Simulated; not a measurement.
# Simulated STM of Pb(111)-c(4x2)-N, hcp site, part 2 of 2

Aim: Tersoff-Hamann images and vacuum spectra of Pb(111)-c(4x2)-N, hcp site.

Plane-wave DFT, PBE-D3(BJ), built-in PAW (the session's first sound run).

So far, work function, upper face (eV): step 2 (relaxation) 4.13.

## (3) Band densities for the images (continued)

Band density in the cb plane at fractional x = 0.500, with atoms of Pb and N within 0.2 Å of it.

Ten steps, logarithmic in the rise over the least value, from '0' (0.00 Å⁻³) to '9' (0.63 Å⁻³), each cell a mean:
```
44333222212223333333344343210000000000000000
44333332222233333333333343210000000000000000
33333443322223333322333432110000000000000000
33333334322223333222223322100000000000000000
33334334432222222221112211000000000000000000
33334334432222222221111111000000000000000000
33333334433333332221122221100000000000000000
33333344333333333211234433210000000000000000
33333333344333333211356765310000000000000000
22222233343344333212469997421000000000000000
22222223343344333212479997421000000000000000
22222233343333333211367886420000000000000000
33322333333333333211245554210000000000000000
43333322233333333322222332110000000000000000
44333222222233333332123232110000000000000000
44333222222223333332344343210000000000000000
```
Columns run along c (16.0 Å, from fractional 0.37 to 0.97 of the cell), rows up along b (6.1 Å). Atoms in or near the plane, at fractional coordinates: Pb at (0.43, 0.67), Pb at (0.53, 0.33), Pb at (0.66, 0.99), N at (0.68, 0.35).

By hand: a state at energy E under a flat barrier decays with κ = 0.512 √(barrier in eV) Å⁻¹. For the window at +0.2 V the mean barrier is 4.12 − (+0.10) = 4.02 eV, so κ = 1.03 Å⁻¹ for states at the zone centre; the fit gives 1.15 Å⁻¹. It is larger, as for states with momentum along the surface, which decay faster.

Over the biases and setpoints the corrugation runs from 0.22 to 0.73 Å.

## (4) A changed input

A run with a changed input: it repeats the earlier run that gave the images with kpoints.mp_grid.grid from [10, 10, 1] to [2, 3, 1]; its output block differs too.

Contents of input.yaml:

```yaml
crystal:
  lattice:
    - [7.0003571337, 0.0, 0.0]
    - [0.0, 6.0624871134, 0.0]
    - [0.0, 0.0, 26.4755971721]
  atoms:
    - { symbol: Pb, position: [0.0, 0.0, 0.3210503599] }
    - { symbol: Pb, position: [0.25, 0.5, 0.3210503599] }
    - { symbol: Pb, position: [0.5, 0.0, 0.3210503599] }
    - { symbol: Pb, position: [0.75, 0.5, 0.3210503599] }
    - { symbol: Pb, position: [0.0, 0.66666667, 0.4289944343] }
    - { symbol: Pb, position: [0.25, 0.16666667, 0.4289944343] }
    - { symbol: Pb, position: [0.5, 0.66666667, 0.4289944343] }
    - { symbol: Pb, position: [0.75, 0.16666667, 0.4289944343] }
    - { symbol: Pb, position: [0.0, 0.3288957273, 0.535733706] }
    - { symbol: Pb, position: [0.2541516582, 0.8383153008, 0.5419828423] }
    - { symbol: Pb, position: [0.5, 0.3341065297, 0.5344868085] }
    - { symbol: Pb, position: [0.7458483418, 0.8383153008, 0.5419828423] }
    - { symbol: Pb, position: [0.0, -0.0002971487, 0.6439815682] }
    - { symbol: Pb, position: [0.2343027941, 0.4886780776, 0.6471069097] }
    - { symbol: Pb, position: [0.5, -0.0109709215, 0.6563307386] }
    - { symbol: Pb, position: [0.7656972059, 0.4886780776, 0.6471069097] }
    - { symbol: "N", position: [0.5, 0.3452787012, 0.6786506519] }
kpoints:
  mp_grid: { grid: [2, 3, 1] }
hamiltonian:
  xc: pbe
  dispersion: d3bj
scf:
  occupations: { method: fermi_dirac, width: 0.05 }
  convergence: { dr2_threshold: 1.0e-09 }
  n_extra_bands: 33
efield:
  axis: 3
  dipole_correction: true
  ramp_position: 0.97
  ramp_width: 0.06
output:
  band_densities: [{ e_range: [-0.7, 0] }, { e_range: [0, 0.7] }]
  write_potential: true
  write_density: true
  volumetric_format: npy
```

On the command line:

```sh
$ dft run input.yaml --threads 4 --pin off --max-ram 6144MiB --backend cpu --events-out ev --progress --plain --runs-dir out
```

It took 37 s on 4 threads of Arm Neoverse V1, shared host; peak memory 2.7 GiB; 1.9 min of CPU time.

```
                                      quantity  this run  earlier run  difference
                work function, upper face (eV)     4.050        4.118      -0.068
                work function, lower face (eV)     3.743        3.809      -0.066
                 dipole along the normal (e·Å)  -0.07210     -0.07242      3.2e-4
                decay constant at -0.7 V (Å⁻¹)     1.194        1.228      -0.034
corrugation at -0.7 V, setpoint from 2.5 Å (Å)    0.7473       0.5618        0.19
                decay constant at +0.7 V (Å⁻¹)     1.108        1.096       0.013
corrugation at +0.7 V, setpoint from 2.5 Å (Å)     1.087       0.5713        0.52
```

What moves beyond 0.01 in its unit (for the dipole 0.5 % and 5e-5 e·Å, for corrugations under 0.1 Å a tenth of their size): corrugation at +0.7 V, setpoint from 2.5 Å (+0.515 Å), corrugation at -0.7 V, setpoint from 2.5 Å (+0.186 Å), work function, upper face (-0.0678 eV), work function, lower face (-0.0665 eV) and decay constant at -0.7 V (-0.0336 Å⁻¹), among others.

The change shows in the results, which are not taken further.

## (5) A changed input

An input spoilt on purpose, to show how the run answers: it repeats the earlier run that gave the images with crystal.atoms from atoms to Atoms, and scf.max_iter set to 80; its output block differs too.

input.yaml: that of step 4 with these lines changed.

```diff
@@ -5,3 +5,3 @@
     - [0.0, 0.0, 26.4755971721]
-  atoms:
+  Atoms:
     - { symbol: Pb, position: [0.0, 0.0, 0.3210503599] }
@@ -24,3 +24,3 @@
 kpoints:
-  mp_grid: { grid: [2, 3, 1] }
+  mp_grid: { grid: [10, 10, 1] }
 hamiltonian:
@@ -32,2 +32,3 @@
   n_extra_bands: 33
+  max_iter: 80
 efield:
```

Run time: 0.02 s. Hardware: 4 threads; peak memory 0.019 GiB.

The input was rejected at the start.

The program's message: “Error: YAML parse error: error: line 6 column 3: unknown field `Atoms`, expected one of checkpoint, saddle_side, structure_sha256, lattice, periodic, space_group, setting, atoms, reduce_to_primitive, …”

A key was misspelt on purpose.

## (6) Outcome

```
work function                                                         : 4.12 eV
filled states, sample bias -0.2 V, setpoint the mean density at 2.5 Å : corrugation 0.49 Å, highest over Pb
filled states, sample bias -0.2 V, setpoint the mean density at 4 Å   : corrugation 0.31 Å, highest 2.0 Å off the nearest upper atom (Pb)
filled states, sample bias -0.7 V, setpoint the mean density at 2.5 Å : corrugation 0.56 Å, highest over N
filled states, sample bias -0.7 V, setpoint the mean density at 4 Å   : corrugation 0.32 Å, highest over Pb
filled states, sample bias -1.5 V, setpoint the mean density at 2.5 Å : corrugation 0.43 Å, highest over N
filled states, sample bias -1.5 V, setpoint the mean density at 4 Å   : corrugation 0.22 Å, highest 0.8 Å off the nearest upper atom (Pb)
empty states, sample bias +0.2 V, setpoint the mean density at 2.5 Å  : corrugation 0.73 Å, highest 0.7 Å off the nearest upper atom (Pb)
empty states, sample bias +0.2 V, setpoint the mean density at 4 Å    : corrugation 0.59 Å, highest 1.0 Å off the nearest upper atom (Pb)
empty states, sample bias +0.7 V, setpoint the mean density at 2.5 Å  : corrugation 0.57 Å, highest over Pb
empty states, sample bias +0.7 V, setpoint the mean density at 4 Å    : corrugation 0.36 Å, highest over Pb
empty states, sample bias +1.5 V, setpoint the mean density at 2.5 Å  : corrugation 0.67 Å, highest over Pb
empty states, sample bias +1.5 V, setpoint the mean density at 4 Å    : corrugation 0.49 Å, highest over Pb
```

In words: The bright spots lie over Pb or, by bias and height, over a site between the upper atoms or, by bias and height, over N or, by bias and height, over a point to the side of Pb in the filled states and over a point to the side of Pb or, by bias and height, over Pb in the empty states, with corrugations from 0.22 to 0.73 Å. Between 3 and 5 Å the density falls as exp(−2κz) with κ from 0.96 to 1.23 Å⁻¹, so the current drops by a factor of 6.8 to 12 per ångström. The Tersoff-Hamann model takes an s-wave tip and leaves out forces between tip and sample. Images nearer than 3 Å are at the edge of what it can describe. The in-plane cell was held at the value typed in, not relaxed. Spin-orbit coupling is left out, which matters for the bands of elements this heavy.

[Logs are printed without paths, hosts, clocks, repeated set-up lines and the standing remarks that a program may print on its own settings, such as how far it seeks lower states.]

[Hosts, paths, dates, database ids (printed as entryN), source tags and the programs' standing remarks are cut or masked in the printed files.]
